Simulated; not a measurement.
# 1T-HfSSe bilayer (AA) in a perpendicular field

Aim: how the 1T-HfSSe bilayer (AA) screens a field along its normal, and what the field does to its bands. A positive field points along +c.

Calculated with an electronic-structure code; plane-wave DFT, PBE-D3(BJ), built-in PAW, in the first sound run; inputs show where later runs differ.

Most raw output is cut from this account.

## 1. The starting structure

The cell holds 6 atoms: 2 Se, 2 Hf and 2 S. Cell: a = 3.700 Å, b = 3.700 Å, c = 50.574 Å, α = 90.0°, β = 90.0°, γ = 120.0°. Regions: layer 1: 1T-HfSSe, 3 atoms (1 Se, 1 Hf and 1 S); layer 2: 1T-HfSSe, 3 atoms (1 Se, 1 Hf and 1 S). Vacuum lies along c.

## 2. Relaxation

The starting cell is a guess, so the in-plane lattice and the atoms are relaxed first, with the slab cut off from its images along the normal.

Contents of input.yaml:

```yaml
crystal:
  lattice:
    - [3.7, 0.0, 0.0]
    - [-1.85, 3.204293994, 0.0]
    - [0.0, 0.0, 50.5742431526]
  atoms:
    - { symbol: Se, position: [0.6666666667, 0.3333333333, 0.4033673809] }
    - { symbol: Hf, position: [0.0, 0.0, 0.4390063272] }
    - { symbol: S, position: [0.3333333333, 0.6666666667, 0.469846311] }
    - { symbol: Se, position: [0.6666666667, 0.3333333333, 0.530153689] }
    - { symbol: Hf, position: [0.0, 0.0, 0.5657926353] }
    - { symbol: S, position: [0.3333333333, 0.6666666667, 0.5966326191] }
  periodic: [true, true, false]
kpoints:
  mp_grid: { grid: [12, 12, 1] }
hamiltonian:
  xc: pbe
  dispersion: d3bj
scf:
  occupations: { method: fermi_dirac, width: 0.05 }
  convergence: { dr2_threshold: 1.0e-09 }
relax:
  f_tol: 0.004
  max_steps: 90
  cell: {}
output:
  write_potential: true
  write_density: true
  volumetric_format: npy
```

The run is started by

```console
dft run input.yaml --threads 4 --pin off --max-ram 6144MiB --backend cpu --events-out ev --progress --plain --runs-dir out
```

It took 89 s on 4 threads of AMD EPYC 9R14 (Zen 4), shared host; peak memory 1.4 GiB.

Relaxation path:

```csv
step,energy less that of the first step (eV),largest force component (eV/Å),volume (Å³)
1,0.0000,1.8077,599.60
2,-0.6129,0.4075,591.97
3,-0.6611,0.0432,589.90
4,-0.6555,0.1048,588.47
5,-0.6647,0.0112,589.28
6,-0.6650,0.0020,589.25
7*,-0.6646,0.0020,589.25
```

Relaxation steps marked * repeat the geometry before them on a plane-wave basis chosen anew for their cell, so energy and pressure can jump there. Relaxation step 4 was tried and not accepted.

The run keeps the 6 symmetry operations that it works with, so distortions that break them were not tested.

```csv
cell as run,before,after,change
a (Å),3.700,3.668,-0.9 %
b (Å),3.700,3.668,-0.9 %
```

The atoms that moved most (Å, along periodic axes as changes of fractional coordinates times the final cell, across vacuum about the mean position):

```csv
atom,dx,dy,dz,length
Se1,0.000,0.000,0.389,0.389
S6,0.000,0.000,-0.385,0.385
Hf5,0.000,0.000,-0.231,0.231
Hf2,0.000,0.000,0.223,0.223
S3,0.000,0.000,0.066,0.066
Se4,0.000,0.000,-0.062,0.062
```

The relaxed structure:

```xyz
6
Lattice="3.6679 0.0000 0.0000 -1.8340 3.1765 0.0000 0.0000 0.0000 50.5742" Properties=species:S:1:pos:R:3
Se    1.8340    1.0588   20.7886
Hf    0.0000    0.0000   22.4258
S     0.0000    2.1177   23.8279
Se    1.8340    1.0588   26.7502
Hf    0.0000    0.0000   28.3839
S     0.0000    2.1177   29.7891
```

The lattice constant a goes from 3.700 to 3.668 Å.

## 3. Atoms held, field 0, start network

A sawtooth potential applies the field, turning back in the middle of the vacuum. With the dipole correction the typed value is the field outside the slab. The induced dipole is small, so the SCF threshold is tight.

The cell differs from the one that the last finished run ended in (c 50.574 → 27.000 Å).

Contents of input.yaml:

```yaml
crystal:
  lattice:
    - [3.6679283745, 0.0, 0.0]
    - [-1.8339641873, 3.1765191516, 0.0]
    - [0.0, 0.0, 27.0004737465]
  atoms:
    - { symbol: Se, position: [0.6666666667, 0.3333333333, 0.3333274847] }
    - { symbol: Hf, position: [0.0, 0.0, 0.3939630734] }
    - { symbol: S, position: [0.3333333333, 0.6666666667, 0.4458927361] }
    - { symbol: Se, position: [0.6666666667, 0.3333333333, 0.5541249013] }
    - { symbol: Hf, position: [0.0, 0.0, 0.6146308447] }
    - { symbol: S, position: [0.3333333333, 0.6666666667, 0.6666725153] }
kpoints:
  mp_grid: { grid: [18, 18, 1] }
  band_path:
    path: [[0, 0, 0], [0.5, 0, 0], [0.33333333, 0.33333333, 0], [0, 0, 0]]
    npoints: 16
hamiltonian:
  xc: pbe
  dispersion: d3bj
scf:
  occupations: { method: fermi_dirac, width: 0.02585 }
  convergence: { dr2_threshold: 1.0e-10 }
efield:
  axis: 3
  dipole_correction: true
  ramp_position: 0.97
  ramp_width: 0.06
  amplitude: 0
output:
  dos: { projected: true, e_range: [-6, 5] }
  bader: true
  write_potential: true
  write_density: true
  volumetric_format: npy
  elf: true
```

The job ended after 32 s (4 threads; peak memory 1.2 GiB; 2.1 min of CPU time).

This step gave:

| Quantity | Value |
| --- | --- |
| dipole along the normal | -5.59e-4 e·Å |
| gap along the path | 0.6419 eV |
| smallest direct gap along the path | 1.559 eV |
| ionisation energy, upper face | 5.696 eV |
| electron affinity, upper face | 5.054 eV |
| gap, the smaller of path and mesh | 0.6419 eV |

Running mean over a fixed 2.7 Å (it still follows the layers) of the planar mean; the ramp of the sawtooth is left out. Table of electron's electrostatic potential energy less the Fermi level by z:

```csv
z (Å),electron's electrostatic potential energy less the Fermi level (eV)
3.5,5.38
4.0,5.38
4.5,5.38
5.0,5.38
5.5,5.37
6.0,5.35
6.5,5.22
7.0,4.62
7.5,3.31
8.0,1.71
8.5,-0.167
9.0,-2.49
9.5,-5.06
10.0,-6.62
10.5,-7.43
11.0,-7.69
11.5,-6.77
12.0,-4.29
12.5,-1.66
13.0,0.0689
13.5,0.898
14.0,0.860
14.5,-0.499
15.0,-2.78
15.5,-5.28
16.0,-6.72
16.5,-7.47
17.0,-7.65
17.5,-6.55
18.0,-3.96
18.5,-1.22
19.0,1.14
19.5,3.28
20.0,4.80
20.5,5.27
21.0,5.36
21.5,5.38
22.0,5.39
22.5,5.39
23.0,5.39
23.5,5.39
```

The density of states has structure finer than the step of the table below, so its rows give means over 0.25 eV, whole bins alone (the curve runs from -6 to 2.33 eV). Peaks (eV: height): -4.260: 9.82, -4.180: 13.1, -3.850: 9.92, -3.440: 8.94, -3.130: 19.6, -2.880: 10.2, -1.400: 9.12.

Table of density of states by energy, zero at the Fermi level of the run, which the smearing sets inside the gap; means over each step:

```csv
energy (eV),density of states (states/eV a cell)
-5.75,0
-5.50,0.933
-5.25,2.49
-5.00,3.47
-4.75,5.03
-4.50,2.50
-4.25,7.62
-4.00,5.36
-3.75,5.36
-3.50,4.30
-3.25,9.80
-3.00,9.49
-2.75,6.13
-2.50,3.46
-2.25,4.84
-2.00,5.14
-1.75,6.22
-1.50,6.63
-1.25,3.25
-1.00,2.44
-0.75,1.22
-0.50,0.541
-0.25,0.0395
0.00,0
0.25,0.0682
0.50,1.83
0.75,2.37
1.00,2.81
1.25,4.64
1.50,3.25
1.75,2.60
2.00,2.91
```

Projected DOS per atom over height of the atomic layer and energy from the Fermi level. Layers: Se Hf S Se Hf S from below.

Values in states/eV, 22 rows by 6 columns, each cell a mean:
```
0.23 1.07 0.17 0.21 1.06 0.18
0.16 1.03 0.12 0.15 1.05 0.13
0.21 1.61 0.16 0.20 1.63 0.17
0.16 1.13 0.16 0.15 1.10 0.16
0.11 0.84 0.15 0.11 0.83 0.15
0.02 0.14 0.02 0.01 0.12 0.02
0.00 0.00 0.00 0.00 0.00 0.00
0.16 0.03 0.07 0.14 0.03 0.07
0.53 0.12 0.29 0.55 0.10 0.33
1.06 0.24 0.56 1.07 0.24 0.56
1.88 0.38 0.89 1.83 0.37 0.88
1.58 0.38 0.68 1.49 0.34 0.69
1.12 0.38 0.60 1.05 0.36 0.63
1.21 0.66 1.04 1.49 0.80 1.06
1.04 1.61 2.59 0.83 1.64 2.81
0.81 0.62 0.89 0.39 0.46 0.83
0.82 0.55 0.98 0.82 0.81 1.80
0.88 0.73 1.46 0.97 0.57 0.89
0.32 0.56 1.01 0.62 0.64 0.84
0.33 0.57 0.82 0.46 0.53 0.58
0.15 0.28 0.31 0.17 0.24 0.22
0.00 0.00 0.00 0.00 0.00 0.00
```
Columns: height of the atomic layer (Å) from 9 to 18.0 (not evenly spaced); rows upwards: energy from the Fermi level (eV) from -5.96 to 2.32.

Electronic bands along the path, in eV, zero at the Fermi level of the run, which the smearing sets inside the gap:

```csv
point,band 45,band 46,band 47,band 48,band 49,band 50,band 51,band 52
Γ,-0.40,-0.40,-0.31,-0.31,1.25,1.25,1.28,1.28
halfway,-1.47,-1.35,-1.24,-1.08,0.79,0.83,2.49,2.54
M,-2.29,-1.72,-1.56,-1.41,0.34,0.41,3.24,3.25
halfway,-2.62,-2.37,-2.16,-1.93,1.17,1.35,2.93,2.99
K,-2.53,-2.52,-2.41,-2.41,1.99,2.06,2.47,2.64
halfway,-2.00,-1.96,-1.39,-1.23,1.42,1.51,1.85,2.00
Γ,-0.40,-0.40,-0.31,-0.31,1.25,1.25,1.28,1.28
```

ELF in the ca plane at fractional y = 0.000, with atoms of Hf within 0.2 Å of it. It is the smooth field of the valence electrons, not physical close to the nuclei.

Ten even steps from '0' (0.00) to '9' (0.83), each cell a mean:
```
00000000000000000001115999820000000111289995
00000000000000000123322688512210001233147863
00000000000000002457763222246641013677422222
00000000000000024688886312479872016888742136
00000000000000135788887423689973027888863258
00000000000000125788887423689973026888852247
00000000000000013577874211368762015788631124
00000000000000001235542455324431002455225542
00000000000000000012214899721110000121169994
00000000000000000000005999930000000010289996
```
Columns run along c (16.0 Å, from fractional 0.07 to 0.66 of the cell), rows up along a (3.7 Å). Atoms in or near the plane, at fractional coordinates: Hf at (0.39, 0.00), Hf at (0.61, 0.00).

Electrostatic potential energy in the ca plane at fractional y = 0.000, with atoms of Hf within 0.2 Å of it. With pseudopotentials it is smooth inside the atoms' cores, unlike the true potential.

Values in eV, 6 rows by 16 columns, each cell a mean:
```
  7   7   7   7   7   7   6   1 -30 -31   0   6   6   1 -30 -31
  7   7   7   7   7   7   6   2  -8  -9   2   6   5   2  -8  -9
  7   7   7   7   7   7   4  -1   2   2   1   5   4  -1   2   2
  7   7   7   7   7   7   4   0   0   0   2   6   4   0   0   0
  7   7   7   7   7   7   6   2 -16 -17   2   6   6   2 -16 -17
  7   7   7   7   7   7   6   0 -32 -33   0   6   6   0 -32 -33
```
Columns run along c (16.0 Å, from fractional 0.07 to 0.66 of the cell; values clipped at the 3rd and 97th percentile), rows up along a (3.7 Å). Atoms in or near the plane, at fractional coordinates: Hf at (0.39, 0.00), Hf at (0.61, 0.00).

Valence density in the ca plane at fractional y = 0.000, with atoms of Hf within 0.2 Å of it. It is the smooth field of the valence electrons, not physical close to the nuclei.

Ten steps, logarithmic in the rise over the least value, from '0' (0 e/Å³) to '9' (31 e/Å³), each cell a mean:
```
00000000000000000147985200000000013799630000
00000000000000000125653100000000012466410000
00000000000000011112221110000000111122111000
00000000000000111111111111000001111111111100
00000000000000111110011111000011111100111110
00000000000000111111011111000001111100111110
00000000000000011111111111000001111111111100
00000000000000001113442100000000011344311000
00000000000000000136875100000000012688520000
00000000000000000148996200000000013799730000
```
Columns run along c (16.0 Å, from fractional 0.12 to 0.72 of the cell), rows up along a (3.7 Å). Atoms in or near the plane, at fractional coordinates: Hf at (0.39, 0.00), Hf at (0.61, 0.00).

The gap is 0.64 eV, with the valence edge 5.70 eV and the conduction edge 5.05 eV under the upper vacuum level. Spin-orbit coupling, left out in this run, matters for the bands of elements this heavy.

## 4. Atoms held, field 0.1 V/Å

Edit input.yaml of step 3 so:

```diff
@@ -26,8 +26,6 @@
   dipole_correction: true
-  ramp_position: 0.97
-  ramp_width: 0.06
-  amplitude: 0
+  ramp_position: 0.9537
+  ramp_width: 0.087
+  amplitude: 0.1
 output:
-  dos: { projected: true, e_range: [-6, 5] }
-  bader: true
   write_potential: true
@@ -35,2 +33 @@
   volumetric_format: npy
-  elf: true
```

Wall time 21 s (4 threads); peak memory 1.2 GiB; 80 s of CPU time.

The dipole is 0.0638 e·Å, and the gap 0.607 eV.

## 5. Atoms held, field -0.1 V/Å

Edit input.yaml of step 4 so:

```diff
@@ -28,3 +28,3 @@
   ramp_width: 0.087
-  amplitude: 0.1
+  amplitude: -0.1
 output:
```

The job ended after 23 s (4 threads; peak memory 1.2 GiB; 89 s of CPU time).

The dipole is -0.0649 e·Å, and the gap 0.592 eV.

## 6. Single point, field 0.2 V/Å

Edit input.yaml of step 5 so:

```diff
@@ -28,3 +28,3 @@
   ramp_width: 0.087
-  amplitude: -0.1
+  amplitude: 0.2
 output:
```

It took 25 s on 4 threads; peak memory 1.2 GiB; 96 s of CPU time.

The dipole is 0.128 e·Å, and the gap 0.532 eV.

## 7. Atoms held, field -0.2 V/Å

Edit input.yaml of step 6 so:

```diff
@@ -28,3 +28,3 @@
   ramp_width: 0.087
-  amplitude: 0.2
+  amplitude: -0.2
 output:
```

Run time: 25 s. Hardware: 4 threads; peak memory 1.2 GiB.

The dipole is -0.129 e·Å, and the gap 0.505 eV.

## 8. Single point, field 0.35 V/Å

Edit input.yaml of step 7 so:

```diff
@@ -26,6 +26,8 @@
   dipole_correction: true
-  ramp_position: 0.9537
-  ramp_width: 0.087
-  amplitude: -0.2
+  ramp_position: 0.932
+  ramp_width: 0.1304
+  amplitude: 0.35
 output:
+  dos: { projected: true, e_range: [-6, 5] }
+  bader: true
   write_potential: true
@@ -33 +35,2 @@
   volumetric_format: npy
+  elf: true
```

Run time: 40 s. Hardware: 4 threads; peak memory 1.2 GiB; 2.6 min of CPU time.

The dipole is 0.225 e·Å, and the gap 0.406 eV.

## 9. Response, atoms held

This step: plane-wave DFT, PBE-D3(BJ), built-in PAW; response to a field along the normal, atoms held.

The dipoles give the slope, and the difference of two potentials shows where the field is screened.

Numbers from this step:

| Item | Value |
| --- | --- |
| equivalent conductor thickness p/(ε₀AE) | 9.993 Å |
| distance between the outer atoms | 9.000 Å |

Dipole of the cell against applied field:

```csv
applied field (V/Å),dipole of the cell (e·Å)
-0.200,-0.129
-0.100,-0.0649
0.000,-5.6e-4
0.100,0.0638
0.200,0.128
0.350,0.225
```

Local field over the applied field, running mean. From the potentials at -0.1 and 0.1 V/Å; running mean over 2.5 Å. The local field over applied field by z:

```csv
z (Å),local field over applied field
5,0.996
6,0.968
7,0.809
8,0.472
9,0.155
10,0.0553
11,0.0609
12,0.151
13,0.288
14,0.279
15,0.122
16,0.0532
17,0.0683
18,0.197
19,0.516
20,0.843
21,0.977
22,0.998
```

Electrons, planar mean, per unit field. Induced electron density against z:

```csv
z (Å),induced electron density (e/Å³ per V/Å)
4.5,4.5e-6
5.0,1.5e-5
5.5,4.7e-5
6.0,1.4e-4
6.5,4.1e-4
7.0,0.00109
7.5,0.00246
8.0,0.00368
8.5,0.00206
9.0,6.3e-4
9.5,5.1e-4
10.0,-7.7e-4
10.5,-1.4e-4
11.0,4.1e-4
11.5,-8.6e-5
12.0,-5.3e-4
12.5,-0.00197
13.0,-0.00207
13.5,2.9e-4
14.0,0.00230
14.5,0.00161
15.0,5.8e-4
15.5,3.4e-4
16.0,-7.6e-4
16.5,-1.6e-4
17.0,4.8e-4
17.5,-2.5e-4
18.0,-6.1e-4
18.5,-0.00263
19.0,-0.00364
19.5,-0.00210
20.0,-8.5e-4
20.5,-3.0e-4
21.0,-9.9e-5
21.5,-3.0e-5
22.0,-9.1e-6
22.5,-2.6e-6
```

The smaller of the gaps on the path and on the k-mesh, counted as 0 under 0.03 eV. Table of gap by applied field:

```csv
applied field (V/Å),gap (eV)
-0.200,0.505
-0.100,0.592
0.000,0.642
0.100,0.607
0.200,0.532
0.350,0.406
```

By hand: between -0.1 and 0.1 V/Å the dipole changes by 0.1287 e·Å, a slope of 0.6434 e·Å²/V. A perfect conductor of thickness t has p = ε₀AEt, so t = 180.95 × 0.6434 / 11.651 = 9.99 Å (e/ε₀ = 180.95 V·Å, A in Å²).

The induced dipole is that of a conductor 9.99 Å thick.

## 10. With spin-orbit coupling, k-mesh 12×12×1

This step: plane-wave DFT, PBE, fully relativistic PAW with spin-orbit coupling.

Heavy atoms split their bands by spin-orbit coupling, so this run uses fully relativistic files and two-component states.

Contents of input.yaml:

```yaml
crystal:
  lattice:
    - [3.6679283745, 0.0, 0.0]
    - [-1.8339641873, 3.1765191516, 0.0]
    - [0.0, 0.0, 27.0004737465]
  atoms:
    - { symbol: Se, position: [0.6666666667, 0.3333333333, 0.3333274847] }
    - { symbol: Hf, position: [0.0, 0.0, 0.3939630734] }
    - { symbol: S, position: [0.3333333333, 0.6666666667, 0.4458927361] }
    - { symbol: Se, position: [0.6666666667, 0.3333333333, 0.5541249013] }
    - { symbol: Hf, position: [0.0, 0.0, 0.6146308447] }
    - { symbol: S, position: [0.3333333333, 0.6666666667, 0.6666725153] }
kpoints:
  mp_grid: { grid: [12, 12, 1] }
  band_path: { path: [[0, 0, 0], [0.12, 0, 0]], npoints: 24 }
hamiltonian:
  xc: pbe
  pseudopotentials: { kind: paw_fr }
magnetization:
  noncollinear: true
  spin_orbit: true
scf:
  occupations: { method: fermi_dirac, width: 0.02585 }
  convergence: { dr2_threshold: 1.0e-09 }
efield:
  axis: 3
  dipole_correction: true
  ramp_position: 0.97
  ramp_width: 0.06
  amplitude: 0
output:
  write_potential: true
  write_density: true
  volumetric_format: npy
```

The job ended after 97 s (4 threads; peak memory 3.4 GiB; 6.4 min of CPU time).

This step gave:

```yaml
dipole_along_the_normal: -0.001610 e·Å
gap_along_the_path: 1.374 eV
smallest_direct_gap_along_the_path: 1.398 eV
step_between_the_vacuum_levels: 0.02501 eV
gap_the_smaller_of_path_and_mesh: 0.5121 eV
```

The electronic bands at the labelled points (eV, zero at the Fermi level of the run, which the smearing sets inside the gap):

```csv
point,band 93,band 94,band 95,band 96,band 97,band 98,band 99,band 100
Γ,-0.33,-0.33,-0.24,-0.24,1.16,1.16,1.18,1.18
halfway,-0.54,-0.53,-0.45,-0.43,1.20,1.22,1.22,1.24
end,-0.85,-0.83,-0.73,-0.69,1.14,1.16,1.16,1.18
```

The gap is 0.51 eV. The band edges sampled here don't span that gap, so no ionisation energy or affinity is read off.

## 11. Spin splitting near the zone centre, field 0

This step: plane-wave DFT, PBE, fully relativistic PAW with spin-orbit coupling; spin splitting near the zone centre.

Levels that meet at the zone centre are followed outwards; a split that grows in proportion to k gives the Rashba parameter as ΔE/2k.

Numbers from this step:

| Property | Result |
| --- | --- |
| largest split over 2k that stays linear in k | 0.1146 eV Å |

[end of part 1 of 2]

[Logs are printed without paths, hosts, clocks, repeated set-up lines and the standing remarks that a program may print on its own settings, such as how far it seeks lower states.]

[Hosts, paths, dates, database ids (printed as entryN), source tags and the programs' standing remarks are cut or masked in the printed files.]

[Maps of the electrostatic potential energy from the program leave out the sawtooth potential of an applied field or a dipole correction, so their vacuum need not be flat; planar profiles and work functions include it.]

[The density of states shown here was stored with 400 of the rows of the run's finer table, so its peaks can read low, often by over a quarter, or be missed, and its means over a window can be off by a tenth or more.]
